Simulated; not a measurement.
# BaSrTi2O6 (perovskite [001] superlattice) (P4mm): the gap up the ladder of methods

Aim: the gap of BaSrTi2O6 (perovskite [001] superlattice) (P4mm) at several levels of theory on one structure, with the time that each takes.

Method: density functionals, hybrids and G0W0, plane waves, PAW.

Report form: the programs' logs are mostly left out.

The structure was built from a prototype and need not be the compound's stable phase.

## Step 1: Set-up

Symmetry: P4mm, No. 99, tetragonal system. The conventional cell has a = 3.924 Å, b = 3.924 Å, c = 7.932 Å, α = 90.00°, β = 90.00°, γ = 90.00°. Sr has 12 O at 2.69 to 2.81 Å nearest. Nearest to O lie 2 Ti at 1.84 to 2.05 Å and 4 Sr at 2.78 Å. Nearest to Ti lie 6 O at 1.88 to 2.05 Å. Nearest to O lie 2 Ti at 1.97 Å and 2 Sr at 2.69 Å and 2 Ba at 2.88 Å. Nearest to Ba lie 12 O at 2.78 to 2.88 Å. Nearest to O lie 2 Ti at 1.88 to 2.16 Å and 4 Ba at 2.78 Å. It derives from SrTiO3. Farther neighbours and most contacts between anions are not listed.

The structure was relaxed with PBEsol. The runs that relaxed it are not among those shown. Spin-orbit coupling is left out unless a step names it.

The logs state that the PAW files were generated under PBE.

## Step 2: PBEsol on the 6×6×4 mesh

Levels along a band path and on the mesh show where this functional puts the band edges.

This step: DFT, PBEsol, plane waves, PAW; PAW set soft_1.

Input file input.yaml:

```yaml
crystal:
  lattice:
    - [3.9242187103, 0.0, 0.0]
    - [0.0, 3.9242187103, 0.0]
    - [0.0, 0.0, 7.9315891153]
  atoms:
    - { symbol: Sr, position: [0.0, 0.0, 0.1282431578] }
    - { symbol: O, position: [0.5, 0.5, 0.1181215293] }
    - { symbol: Ti, position: [0.5, 0.5, 0.3763421795] }
    - { symbol: O, position: [0.5, 0.0, 0.3600198358] }
    - { symbol: O, position: [0.0, 0.5, 0.3600198358] }
    - { symbol: Ba, position: [0.0, 0.0, 0.6260799679] }
    - { symbol: O, position: [0.5, 0.5, 0.6139620411] }
    - { symbol: Ti, position: [0.5, 0.5, 0.886394246] }
    - { symbol: O, position: [0.5, 0.0, 0.8753886348] }
    - { symbol: O, position: [0.0, 0.5, 0.8753886348] }
kpoints:
  mp_grid: { grid: [6, 6, 4] }
  band_path:
    path:
      - [[0.0, 0.0, 0.0], [0.0, 0.5, 0.0], [0.5, 0.5, 0.0], [0.0, 0.0, 0.0], [0.0, 0.0, 0.5], [0.0, 0.5, 0.5], [0.5, 0.5, 0.5], [0.0, 0.0, 0.5]]
      - [[0.0, 0.5, 0.0], [0.0, 0.5, 0.5]]
      - [[0.5, 0.5, 0.0], [0.5, 0.5, 0.5]]
    npoints: 10
hamiltonian:
  xc: pbesol
  pseudopotentials: { kind: paw, paw: { folder: soft_1 }, xc_functional: pbe }
scf:
  occupations: { method: fermi_dirac, width: 0.02 }
  n_extra_bands: 7
output:
  eigenvalues: true
  forces: true
  stress: true
  write_density: true
  write_potential: true
  elf: true
  volumetric_format: npy
```

Run with:

```bash
> dft run input.yaml --threads 3 --pin off --max-ram 92160MiB --backend cuda --events-out ev --progress --plain --runs-dir out --devices 1 --max-vram 13GiB
```

Run time: 15 s. Hardware: 1 × NVIDIA H100 80GB HBM3 (shared by 6 runs) with 3 threads of AMD EPYC 7R13 (Zen 3), shared host; peak memory 1 GiB.

Numbers from this step:

```yaml
pressure: 0.003537 GPa
filled_bands: 40
gap: 1.856 eV
valence_top_at: M
conduction_bottom_at: Γ
least_direct_gap: 2.241 eV
```

Over mesh and path the gap is 1.856 eV, from k = (0.500, 0.500, 0.000) to k = Γ. The least direct gap found is 2.241 eV, at k = Γ.

## Step 3: PBEsol+SOC on the 6×6×4 mesh

This run has two-component orbitals with spin-orbit coupling.

This step: DFT, PBEsol with spin-orbit coupling, plane waves, PAW; PAW set soft_1.

input.yaml, the sections that differ from step 2:

```yaml
kpoints:
  mp_grid: { grid: [6, 6, 4] }
  band_path:
    path:
      - [0.0, 0.0, 0.0]
      - [0.0, 0.5, 0.0]
      - [0.5, 0.5, 0.0]
      - [0.0, 0.0, 0.5]
      - [0.0, 0.5, 0.5]
      - [0.5, 0.5, 0.5]
    npoints: 1
hamiltonian:
  xc: pbesol
  pseudopotentials: { kind: paw_fr, paw: { folder: soft_1 }, xc_functional: pbe }
scf:
  occupations: { method: fixed }
  n_extra_bands: 14
magnetization:
  noncollinear: true
  spin_orbit: true
# crystal, output: as in step 2
```

Elapsed: 11 s, on 1 × NVIDIA H100 80GB HBM3 (shared by 6 runs) with 3 threads; peak memory 1.3 GiB.

Numbers from this step:

* pressure: 0.004389 GPa
* gap: 1.855 eV
* valence top at: M
* conduction bottom at: Γ
* least direct gap: 2.205 eV

Over mesh and listed points the gap is 1.855 eV, from k = (0.500, 0.500, 0.000) to k = Γ. The least direct gap found is 2.205 eV, at k = Γ. PBEsol+SOC against PBEsol: 1.855 − 1.856 = −0.001 eV, with the same mesh, set of files (read in its fully relativistic form for the spin-orbit run) and cutoff, and both edges at the same k points. The spin-orbit run sees mesh and listed points alone, so its gap is an upper bound: the coupling can move an edge off these points, the more so as this crystal has no centre of inversion, and the change over the zone, its sign included where it is small, is not known.

## Step 4: HSE06 on the 4×4×2 mesh

HSE06 mixes in a quarter of exact exchange at short range.

This step: DFT, HSE06, plane waves, PAW; PAW set soft_1.

Edit input.yaml of step 3 so:

```diff
@@ -17,3 +17,3 @@
 kpoints:
-  mp_grid: { grid: [6, 6, 4] }
+  mp_grid: { grid: [4, 4, 2] }
   band_path:
@@ -28,17 +28,8 @@
 hamiltonian:
-  xc: pbesol
-  pseudopotentials: { kind: paw_fr, paw: { folder: soft_1 }, xc_functional: pbe }
+  xc: hse06
+  pseudopotentials: { kind: paw, paw: { folder: soft_1 } }
 scf:
   occupations: { method: fixed }
-  n_extra_bands: 14
-magnetization:
-  noncollinear: true
-  spin_orbit: true
+  n_extra_bands: 7
 output:
   eigenvalues: true
-  forces: true
-  stress: true
-  write_density: true
-  write_potential: true
-  elf: true
-  volumetric_format: npy
```

It took 19 s on 1 × NVIDIA H100 80GB HBM3 (shared by 6 runs) with 3 threads; peak memory 1.4 GiB.

This step gave:

```yaml
gap: 3.352 eV
valence_top_at: M
conduction_bottom_at: Γ
least_direct_gap: 3.735 eV
exact_exchange_fraction: 0.25
```

Over mesh and listed points the gap is 3.352 eV, from k = (0.500, 0.500, 0.000) to k = Γ. The least direct gap found is 3.735 eV, at k = Γ. HSE06 against PBEsol: 3.352 − 1.856 = +1.496 eV. The runs also differ in mesh (6×6×4 and 4×4×2), so how much of this comes from the functional alone is not known.

## Step 5: G0W0@PBEsol, 6×6×4 mesh, 411 empty bands, screening to 130 eV, PAW set soft_1 files

G0W0 replaces the xc potential by a self-energy built once from the orbitals of the start. Levels are corrected in the window of bands that the input names, at points of the mesh.

This step: G0W0 on PBEsol, plane waves, PAW; PAW set soft_1.

Edit input.yaml of step 4 so:

```diff
@@ -17,19 +17,13 @@
 kpoints:
-  mp_grid: { grid: [4, 4, 2] }
-  band_path:
-    path:
-      - [0.0, 0.0, 0.0]
-      - [0.0, 0.5, 0.0]
-      - [0.5, 0.5, 0.0]
-      - [0.0, 0.0, 0.5]
-      - [0.0, 0.5, 0.5]
-      - [0.5, 0.5, 0.5]
-    npoints: 1
+  mp_grid: { grid: [6, 6, 4] }
 hamiltonian:
-  xc: hse06
-  pseudopotentials: { kind: paw, paw: { folder: soft_1 } }
+  xc: pbesol
+  pseudopotentials: { kind: paw, paw: { folder: soft_1 }, xc_functional: pbe }
 scf:
   occupations: { method: fixed }
-  n_extra_bands: 7
-output:
-  eigenvalues: true
+gw:
+  n_empty_bands: 411
+  ecut_chi: 130.0
+  qp_bands: [v3, c3]
+  qp_kpoints: band_edges
+  screening: { model: contour_deformation }
```

Wall time 2.6 min (1 × NVIDIA H100 80GB HBM3 (shared by 6 runs) with 3 threads); peak memory 2.8 GiB; 4.7 min of CPU time.

Numbers from this step:

- bands summed: 451
- RPA ε∞ on this mesh (eigenvalues): 5.732, 6.160, 6.160
- plane waves in the screening matrix: 419
- G0W0 gap over the corrected points: 3.508 eV
- k of the valence top: -0.5, -0.5, 0
- k of the conduction bottom: 0, 0, 0
- starting gap on the mesh: 1.856 eV
- Z at the valence top: 0.7216
- Z at the conduction bottom: 0.7440
- least direct G0W0 gap over the corrected points: 3.869 eV

Over 23 of 30 irreducible mesh points the G0W0 gap is 3.508 eV, from k = (-0.500, -0.500, 0.000) to k = Γ. The PBEsol gap of this run on the mesh is 1.856 eV. The two states that bound the G0W0 gap lie that far apart at the start, so the correction of the gap is 3.508 − 1.856 = +1.652 eV.

## Step 6: The ladder

Each gap is the least one over the points named; times are wall times on shared hosts, not benchmarks. A G0W0 time includes the run's own self-consistent start. Runs with listed points see these and the mesh alone, so an edge that moves elsewhere is missed. Rows marked * are further runs, not shown as steps, whose inputs differ from the G0W0 step on the same start in the columns given; solver thresholds can differ too. Symmetry makes (0.500, 0.500, 0.000) and (-0.500, -0.500, 0.000) one point.

```
       level   mesh       files, cutoff  bands summed, screening                            points  gap (eV)              valence top  conduction bottom  least direct gap (eV)     time
      PBEsol  6×6×4  soft_1 PAW, 420 eV                        -                     mesh and path     1.856    (0.500, 0.500, 0.000)                  Γ                  2.241     15 s
  PBEsol+SOC  6×6×4  soft_1 PAW, 420 eV                        -            mesh and listed points     1.855    (0.500, 0.500, 0.000)                  Γ                  2.205     11 s
       HSE06  4×4×2  soft_1 PAW, 420 eV                        -            mesh and listed points     3.352    (0.500, 0.500, 0.000)                  Γ                  3.735     19 s
G0W0@PBEsol*  6×6×4  soft_1 PAW, 420 eV               144, 52 eV  23 of 30 irreducible mesh points     3.713  (-0.500, -0.500, 0.000)                  Γ                  4.033     40 s
 G0W0@PBEsol  6×6×4  soft_1 PAW, 420 eV              451, 130 eV  23 of 30 irreducible mesh points     3.508  (-0.500, -0.500, 0.000)                  Γ                  3.869  2.6 min
```

## Step 7: Outcome

| Property | Result |
| --- | --- |
| PBEsol, over mesh and path | 1.856 eV |
| PBEsol+SOC, over mesh and listed points | 1.855 eV |
| HSE06, over mesh and listed points | 3.352 eV |
| G0W0@PBEsol (451 bands, 6×6×4), over 23 of 30 irreducible mesh points | 3.508 eV |
| known limits | finite bands, screening cutoff and k mesh; no spin-orbit coupling in G0W0 |

In words: The rows run from 1.855 eV (PBEsol+SOC) to 3.713 eV (G0W0@PBEsol (144 bands, 6×6×4)). They differ in mesh, bands and screening cutoff of G0W0 and the points over which the gap was sought as well as in level, so only pairs that share these are like for like. PBEsol+SOC against PBEsol: 1.855 − 1.856 = −0.001 eV, with the same mesh, set of files (read in its fully relativistic form for the spin-orbit run) and cutoff, and both edges at the same k points. The spin-orbit run sees mesh and listed points alone, so its gap is an upper bound: the coupling can move an edge off these points, the more so as this crystal has no centre of inversion, and the change over the zone, its sign included where it is small, is not known. G0W0@PBEsol (451 bands, 6×6×4) moves the gap of its own start on the mesh by 3.508 − 1.856 = +1.652 eV, between the same two levels. Both edges that PBEsol shows over mesh and path lie at k points where levels were corrected. Levels at other points were not corrected, so a lower G0W0 gap elsewhere in the zone is not ruled out. What spin-orbit coupling does to the G0W0 levels was not computed, so no sum with the G0W0 gap is formed. For G0W0@PBEsol: from 144 bands and 52 eV to 451 bands and 130 eV the gap moves by 3.508 − 3.713 = −0.205 eV; bands and screening cutoff rise together, so their parts are not told apart. Two runs can't test a law of convergence, so the limit is not known. The G0W0 runs are scalar-relativistic. No pair of G0W0 runs that differ in the mesh alone is shown (6×6×4 is a supercell whose nearest images lie 24 Å apart), so the error from the mesh is not known here. G0W0 is shown with one set of atomic data (soft_1 PAW), so the error from the files is not known here.

[Paths, hosts, dates, memory and timing lines, banners, echoed tables and standing remarks are left out of the program output.]

[Logs are printed without paths, hosts, clocks, repeated set-up lines and the standing remarks that a program may print on its own settings, such as how far it seeks lower states.]

[Runs of the session that timed out or met a known fault of the program may be left out.]

[Cells called generated may have been cut or substituted from an entry of the Crystallography Open Database or the Materials Project.]

[Hosts, paths, dates, database ids (printed as entryN), source tags and the programs' standing remarks are cut or masked in the printed files.]

[Where an RPA ε∞ is given, it is that of the G0W0 mesh and is not shown converged in it. Names of k-points follow the symmetry that the program found, which can be lower than the space group named. Band edges on a path are those of the sampled points; other points can move an edge, and change direct to indirect where valleys lie close.]

[Hybrid gaps are those of their k-mesh and are not shown converged in it.]
